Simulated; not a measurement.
## AlGaP2 (zincblende [001] superlattice): band gap by G0W0 on LDA

Wanted: the gap of AlGaP2 (zincblende [001] superlattice) with a many-body correction, and the time that it takes.

Calculated with an electronic-structure code; LDA, then G0W0 on it, plane waves, PAW.

## Step 1: Starting point

The cell holds 16 atoms: 4 Ga, 8 P and 4 Al. Its edges and angles: a = 3.830 Å, b = 3.830 Å, c = 21.626 Å, α = 90.0°, β = 90.0°, γ = 90.0°. It derives from GaP. Regions: GaP, 8 atoms (4 Ga and 4 P); AlP, 8 atoms (4 Al and 4 P). The structure's axis is c.

The structure was relaxed with LDA. The runs that relaxed it are not among those shown. The default PAW set here is soft_2. Its files were made with PBE.

## Step 2: Bands along the symmetry lines

Levels along a band path and on the mesh show where this functional puts the band edges.

This step: DFT, LDA, plane waves, PAW.

Contents of input.yaml:

```yaml
crystal:
  lattice:
    - [3.8302022335, 0.0, 0.0]
    - [0.0, 3.8302022335, 0.0]
    - [0.0, 0.0, 21.625597171]
  atoms:
    - { symbol: Ga, position: [0.0, 0.0, 0.0326805905] }
    - { symbol: P, position: [0.5, 0.0, 0.0947248466] }
    - { symbol: Ga, position: [0.5, 0.5, 0.1567177748] }
    - { symbol: P, position: [0.0, 0.5, 0.218729934] }
    - { symbol: Ga, position: [0.0, 0.0, 0.2807420932] }
    - { symbol: P, position: [0.5, 0.0, 0.3427350213] }
    - { symbol: Ga, position: [0.5, 0.5, 0.4047792774] }
    - { symbol: P, position: [0.0, 0.5, 0.4670487069] }
    - { symbol: Al, position: [0.0, 0.0, 0.5297937269] }
    - { symbol: P, position: [0.5, 0.0, 0.5927402287] }
    - { symbol: Al, position: [0.5, 0.5, 0.6557328864] }
    - { symbol: P, position: [0.0, 0.5, 0.718729934] }
    - { symbol: Al, position: [0.0, 0.0, 0.7817269815] }
    - { symbol: P, position: [0.5, 0.0, 0.8447196392] }
    - { symbol: Al, position: [0.5, 0.5, 0.907666141] }
    - { symbol: P, position: [0.0, 0.5, 0.9704111611] }
kpoints:
  mp_grid: { grid: [6, 6, 2] }
  band_path:
    path:
      - [[0.0, 0.0, 0.0], [0.0, 0.5, 0.0], [0.5, 0.5, 0.0], [0.0, 0.0, 0.0], [0.0, 0.0, 0.5], [0.0, 0.5, 0.5], [0.5, 0.5, 0.5], [0.0, 0.0, 0.5]]
      - [[0.0, 0.5, 0.0], [0.0, 0.5, 0.5]]
      - [[0.5, 0.5, 0.0], [0.5, 0.5, 0.5]]
    npoints: 10
hamiltonian:
  xc: lda
scf:
  occupations: { method: fermi_dirac, width: 0.02 }
  n_extra_bands: 9
output:
  eigenvalues: true
  write_density: true
  write_potential: true
  elf: true
  volumetric_format: npy
```

Started as:

```bash
$ dft run input.yaml --threads 3 --pin off --max-ram 92160MiB --backend cuda --events-out ev --progress --plain --runs-dir out --devices 1 --max-vram 13GiB  # rebuilt from the run's record
```

Numbers of over 12 decimals in the logs are rounded to 6 here.

The log of the run:

```text
scf.n_extra_bands = 9 over 52 filled bands (N_el = 104.0): the run solves 61 bands
GPUs: using 1 of 1 available (devices: 1).
Engine: dft, x86_64-unknown-linux-gnu
Pseudopotentials: kind: paw
Pseudopotential: Ga, paw, valence charge 13, recommended cutoff 420 eV (normal), Ga.paw
Pseudopotential: P, paw, valence charge 5, recommended cutoff 420 eV (normal), P.paw
Pseudopotential: Al, paw, valence charge 3, recommended cutoff 420 eV (normal), Al.paw
Functional definition: SPW92
  exchange = slater_x
  correlation = pw_c
device memory: the entry about to start is reckoned to put 5.9 GiB on a device that reports 39.0 GiB free (of which the cap on the GPU budget leaves the run 13.0 GiB)
GPU FFT provider: cuFFT
GPU libraries: cuBLAS 13.8.2, cuFFT 12.4.0, cuSOLVER 12.3.4
Crystal: 16 atoms, lattice volume = 317.257 Å³
Basis set: ecut = 420 eV, 6169 PW (Γ)
Bands: 61, of which v1, the nominal top of the filled ones, is band 52 counted from 1 (51 counted from 0)
Symmetry: 8 space group operations
Space group: P-4m2 (ITA 115), of the structure as read, at distance tolerance 6.8e-5 Å
k-points: 20 of 72
Non-local potential: Ga, projectors of the file, l = 0: 2, l = 1: 2, l = 2: 3, l = 3: 1
Non-local potential: P, projectors of the file, l = 0: 2, l = 1: 2, l = 2: 2
Non-local potential: Al, projectors of the file, l = 0: 2, l = 1: 2, l = 2: 1
PAW form: soft (Blöchl's): semilocal exchange-correlation on the pseudo side does not see the compensation charge
PAW frozen core: Ga, regenerated for the run's functional, and the local potential with it (the file was generated under x = pbe(κ = 0.804, μ = 0.219515), c = pbe(β = 0.066725))
PAW frozen core: P, regenerated for the run's functional, and the local potential with it (the file was generated under x = pbe(κ = 0.804, μ = 0.219515), c = pbe(β = 0.066725))
PAW frozen core: Al, regenerated for the run's functional, and the local potential with it (the file was generated under x = pbe(κ = 0.804, μ = 0.219515), c = pbe(β = 0.066725))
PAW one-centre angular grid: Ga, 590 points (default); XC on 64 Gauss nodes
PAW one-centre angular grid: P, 110 points (default); XC on 64 Gauss nodes
PAW one-centre angular grid: Al, 110 points (default); XC on 64 Gauss nodes
Initial density: superposition of atomic densities (neutral atoms: chi_scale 0, normalization atom), corrected by the library's trained network
Initial wavefunctions: pseudopotential atomic-orbital guess
GPU buffer pool allocated for 109350 grid points (all kernels)
GPU transforms: local potential and band sums: pruned to the plane-wave sphere, on 25×25×150
Functional: x = slater, c = lda
SCF iter   1: F=—  HF=-22695.213829 eV  |F-HF|=—  |Δ(HF+E_count)|=         —  Δρ=5.64e-3  dr2=9.79e-2  ethr=1.77e-3  ⟨swp⟩=11.5  Hψ=6081  notcnv=0
preconditioner: auto → Resta (q_TF=auto, 2.265 Å⁻¹)  ε∞=4.3  [insulator: Δε(μ)=1.245 eV  Ē_g=11.636 eV  σ=0.020 eV  W_gap=1.00  n_scr=58 (ndim 8)  ℏωp=21.3 eV  f_vac=0.000  D(μ)=0.00/eV (n_scr^D=0)  ε∞_Penn≈4.3]
SCF iter   2: F=—  HF=-22695.190573 eV  |F-HF|=—  |Δ(HF+E_count)|=   2.33e-2  Δρ=2.83e-3  dr2=2.16e-2  ethr=9.41e-5  ⟨swp⟩=3.0  Hψ=2012  notcnv=0  defer=48
SCF iter   3: F=—  HF=-22695.185693 eV  |F-HF|=—  |Δ(HF+E_count)|=   4.88e-3  Δρ=5.66e-4  dr2=2.24e-3  ethr=2.08e-5  ⟨swp⟩=2.5  Hψ=1906  notcnv=0  defer=48
SCF iter   4: F=—  HF=-22695.185484 eV  |F-HF|=—  |Δ(HF+E_count)|=   2.10e-4  Δρ=2.05e-4  dr2=2.41e-4  ethr=2.16e-6  ⟨swp⟩=2.3  Hψ=2255  notcnv=0  defer=48
SCF iter   5: F=—  HF=-22695.185376 eV  |F-HF|=—  |Δ(HF+E_count)|=   1.08e-4  Δρ=5.64e-5  dr2=1.40e-5  ethr=2.31e-7  ⟨swp⟩=2.2  Hψ=2191  notcnv=0  defer=48
SCF iter   6: F=—  HF=-22695.185466 eV  |F-HF|=—  |Δ(HF+E_count)|=   9.02e-5  Δρ=2.76e-5  dr2=2.07e-6  ethr=1.35e-8  ⟨swp⟩=2.0  Hψ=2280  notcnv=0  defer=48
SCF iter   7: F=—  HF=-22695.185465 eV  |F-HF|=—  |Δ(HF+E_count)|=   9.48e-7  Δρ=7.25e-6  dr2=3.64e-7  ethr=1.99e-9  ⟨swp⟩=2.0  Hψ=2236  notcnv=0  defer=48
SCF iter   8: F=-22695.185465 eV  HF=-22695.185465 eV  |F-HF|=3.31e-10  |Δ(HF+E_count)|=   2.68e-8  Δρ=2.08e-6  dr2=1.59e-8  ethr=9.62e-11  ⟨swp⟩=12.4  Hψ=4534  notcnv=0
SCF 1 converged in 8 iterations: F = -22695.185465 eV  dr2 = 1.59e-8
  greatest PAW one-centre occupation: 0.994 electrons in one spin orbital (limit 2), on the Ga atom at site 6 (counted from 0), in its partial waves of l = 2
device memory: the entry about to start is reckoned to put 4.8 GiB on a device that reports 37.8 GiB free (of which the cap on the GPU budget leaves the run 13.0 GiB)
NSCF: frozen V_eff on 93 k-points
SCF converged after 8 iterations
Free energy (F): -22695.185465 eV
Harris-Foulkes:  -22695.185465 eV  (|F-HF|=3.31e-10)
Internal energy: -22695.185465 eV  (E = F + TS)
E sigma→0 (E₀):  -22695.185465 eV
Fermi energy:    6.798189 eV
--- Per-component energies (eV) ---
  E_band       = -253.441012
  E_kinetic    = 1128.855836
  E_local      = -18886.884127  (includes V_loc(G=0)·N_el)
  E_nonlocal   = 2035.502882
  E_hartree    = 9025.698707
  E_xc         = -926.169559
  E_vxc        = -843.888019  (∫ρ·V_xc dr)
  E_paw        = -13745.947565  (= ΣΔE_a)
  E_vpaw       = -1738.420418  (= ΣTr[D̂ρ^β])
  E_aug_tail   = -0.000467  (compensation charges beyond the density's cutoff)
  E_ewald      = -1334.316770
  E_core_change = 8.075598  (= ΣΔE_core)
  E_smearing   = -0.000000  (= −TS)
  E_closure    = 0.000000  (closes the sum)
  Σ components = -22695.185465   (vs F -22695.185465, Δ=0.00e0)
--- Band table (eV; the first three rows and the last of 20) ---
  k-point 0: bands = [... 48 lower, 5.5349, 6.1494, 6.1675, 6.1675, 7.4291, 7.7214, 7.8221, 8.1147, ... 5 higher]
  k-point 1: bands = [... 48 lower, 5.7984, 5.8757, 6.0999, 6.0999, 7.4234, 7.7316, 7.9328, 7.9993, ... 5 higher]
  k-point 2: bands = [... 48 lower, 5.5540, 5.7320, 5.7990, 6.0782, 7.9254, 8.2850, 8.3180, 8.8871, ... 5 higher]
  k-point 19: bands = [... 48 lower, 3.5057, 3.5057, 3.5162, 3.5485, 7.6235, 7.6953, 8.0044, 8.0385, ... 5 higher]
```

The job ended after 15 s (1 × NVIDIA H100 80GB HBM3 (shared by 6 runs) with 3 threads of AMD EPYC 7R13 (Zen 3), shared host; peak memory 1.1 GiB; 25 s of CPU time).

In the SCF lines HF is the Harris–Foulkes energy and dr2 the Hartree energy of the density residual, in eV; the loop may stop once dr2 is under the threshold and the program's other checks hold. Hψ counts applications of the Hamiltonian.

Numbers from this step:

| Item | Value |
| --- | --- |
| filled bands | 52 |
| gap | 1.256 eV |
| valence top at | Γ |
| conduction bottom at | Z |
| least direct gap | 1.262 eV |

Over mesh and path the gap is 1.256 eV, from k = Γ to k = (0.000, 0.000, 0.500). The least direct gap found is 1.262 eV, at k = Γ.

Electronic bands along the path, in eV, zero at the top of the highest nominally filled band:

```csv
point,band 49,band 50,band 51,band 52,band 53,band 54,band 55,band 56
Γ,-0.63,-0.02,0.00,0.00,1.26,1.55,1.65,1.95
halfway,-0.62,-0.61,-0.59,-0.23,2.06,2.39,2.43,2.49
X,-1.02,-1.02,-1.01,-1.01,2.00,2.03,2.90,2.91
halfway,-1.90,-1.90,-1.83,-1.83,2.35,2.37,2.43,2.45
M,-2.52,-2.52,-2.52,-2.52,1.29,1.33,1.92,1.92
halfway,-1.21,-1.21,-1.08,-1.08,2.32,3.21,3.32,3.41
Γ,-0.63,-0.02,0.00,0.00,1.26,1.55,1.65,1.95
halfway,-0.46,-0.13,-0.03,-0.03,1.26,1.56,1.69,1.95
Z,-0.37,-0.29,-0.07,-0.07,1.26,1.56,1.77,1.83
halfway,-0.80,-0.77,-0.47,-0.26,2.10,2.22,2.52,2.63
R,-1.06,-1.05,-1.03,-1.02,2.15,2.19,2.59,2.60
halfway,-1.84,-1.83,-1.81,-1.81,2.33,2.34,2.56,2.61
A,-2.66,-2.66,-2.65,-2.62,1.46,1.53,1.84,1.87
halfway,-1.48,-1.42,-1.01,-1.00,2.59,2.69,3.20,3.30
Z,-0.37,-0.29,-0.07,-0.07,1.26,1.56,1.77,1.83
jump to X,-1.02,-1.02,-1.01,-1.01,2.00,2.03,2.90,2.91
halfway,-1.06,-1.06,-1.02,-1.02,2.06,2.10,2.74,2.74
R,-1.06,-1.05,-1.03,-1.02,2.15,2.19,2.59,2.60
jump to M,-2.52,-2.52,-2.52,-2.52,1.29,1.33,1.92,1.92
halfway,-2.57,-2.57,-2.56,-2.55,1.36,1.41,1.99,1.99
A,-2.66,-2.66,-2.65,-2.62,1.46,1.53,1.84,1.87
```

ELF in the ca plane at fractional y = 0.000, with atoms of Ga and P and Al within 0.2 Å of it. It is the smooth field of the valence electrons, not physical close to the nuclei.

Ten even steps from '0' (0.01) to '9' (0.94), each cell a mean:
```
00000222000233100001231001553100000231001554
21000122222576420000122138997531000122138997
53100012236998753000012479998763100011379998
76200001368963675200001479953676300001379963
87310000268500386300000378500387410000368600
86300000268720476200001378720487300000378720
74100001258986764100001489986775200001379997
42000122224787641000112269998642000112269998
10000122101354310000231004875310000132004876
00000221010222000001231010242100001231010242
```
Columns run along c (16.0 Å, from fractional 0.13 to 0.87 of the cell), rows up along a (3.8 Å). Atoms in or near the plane, at fractional coordinates: Ga at (0.28, 0.00), P at (0.34, 0.50), Al at (0.53, 0.00), P at (0.59, 0.50), Al at (0.78, 0.00), P at (0.84, 0.50).

Electrostatic potential energy in the ca plane at fractional y = 0.000, with atoms of Ga and P and Al within 0.2 Å of it. With pseudopotentials it is smooth inside the atoms' cores, unlike the true potential.

Ten even steps from '0' (-55 eV) to '9' (11 eV), each cell a mean:
```
65557999999999865557999999999767767999999999
76668999999999876668999999999876678999999999
98888778999999998888778999999988888778999999
99984115899999999974115899999999984115899999
99971002799999999961003899999999961002899999
99972003799999999972004899999999972004899999
99986447999999999986447999999999986447999999
87778889999999987788889999999987788889999999
65567999999999865567999999999866668999999999
55656999999999755657999999999768867999999999
```
Columns run along c (16.0 Å, from fractional 0.00 to 0.74 of the cell; values clipped at the 3rd and 97th percentile), rows up along a (3.8 Å). Atoms in or near the plane, at fractional coordinates: Ga at (0.03, 0.00), P at (0.09, 0.50), Ga at (0.28, 0.00), P at (0.34, 0.50), Al at (0.53, 0.00), P at (0.59, 0.50).

(Part 1 of 2 ends here.)

[Paths, hosts, dates, memory and timing lines, banners, echoed tables and standing remarks are left out of the program output.]

[Logs are printed without paths, hosts, clocks, repeated set-up lines and the standing remarks that a program may print on its own settings, such as how far it seeks lower states.]

[Runs of the session that timed out or met a known fault of the program may be left out.]

[Cells called generated may have been cut or substituted from an entry of the Crystallography Open Database or the Materials Project.]

[Hosts, paths, dates, database ids (printed as entryN), source tags and the programs' standing remarks are cut or masked in the printed files.]

[Where an RPA ε∞ is given, it is that of the G0W0 mesh and is not shown converged in it. Names of k-points follow the symmetry that the program found, which can be lower than the space group named. Band edges on a path are those of the sampled points; other points can move an edge, and change direct to indirect where valleys lie close.]

[Hybrid gaps are those of their k-mesh and are not shown converged in it.]
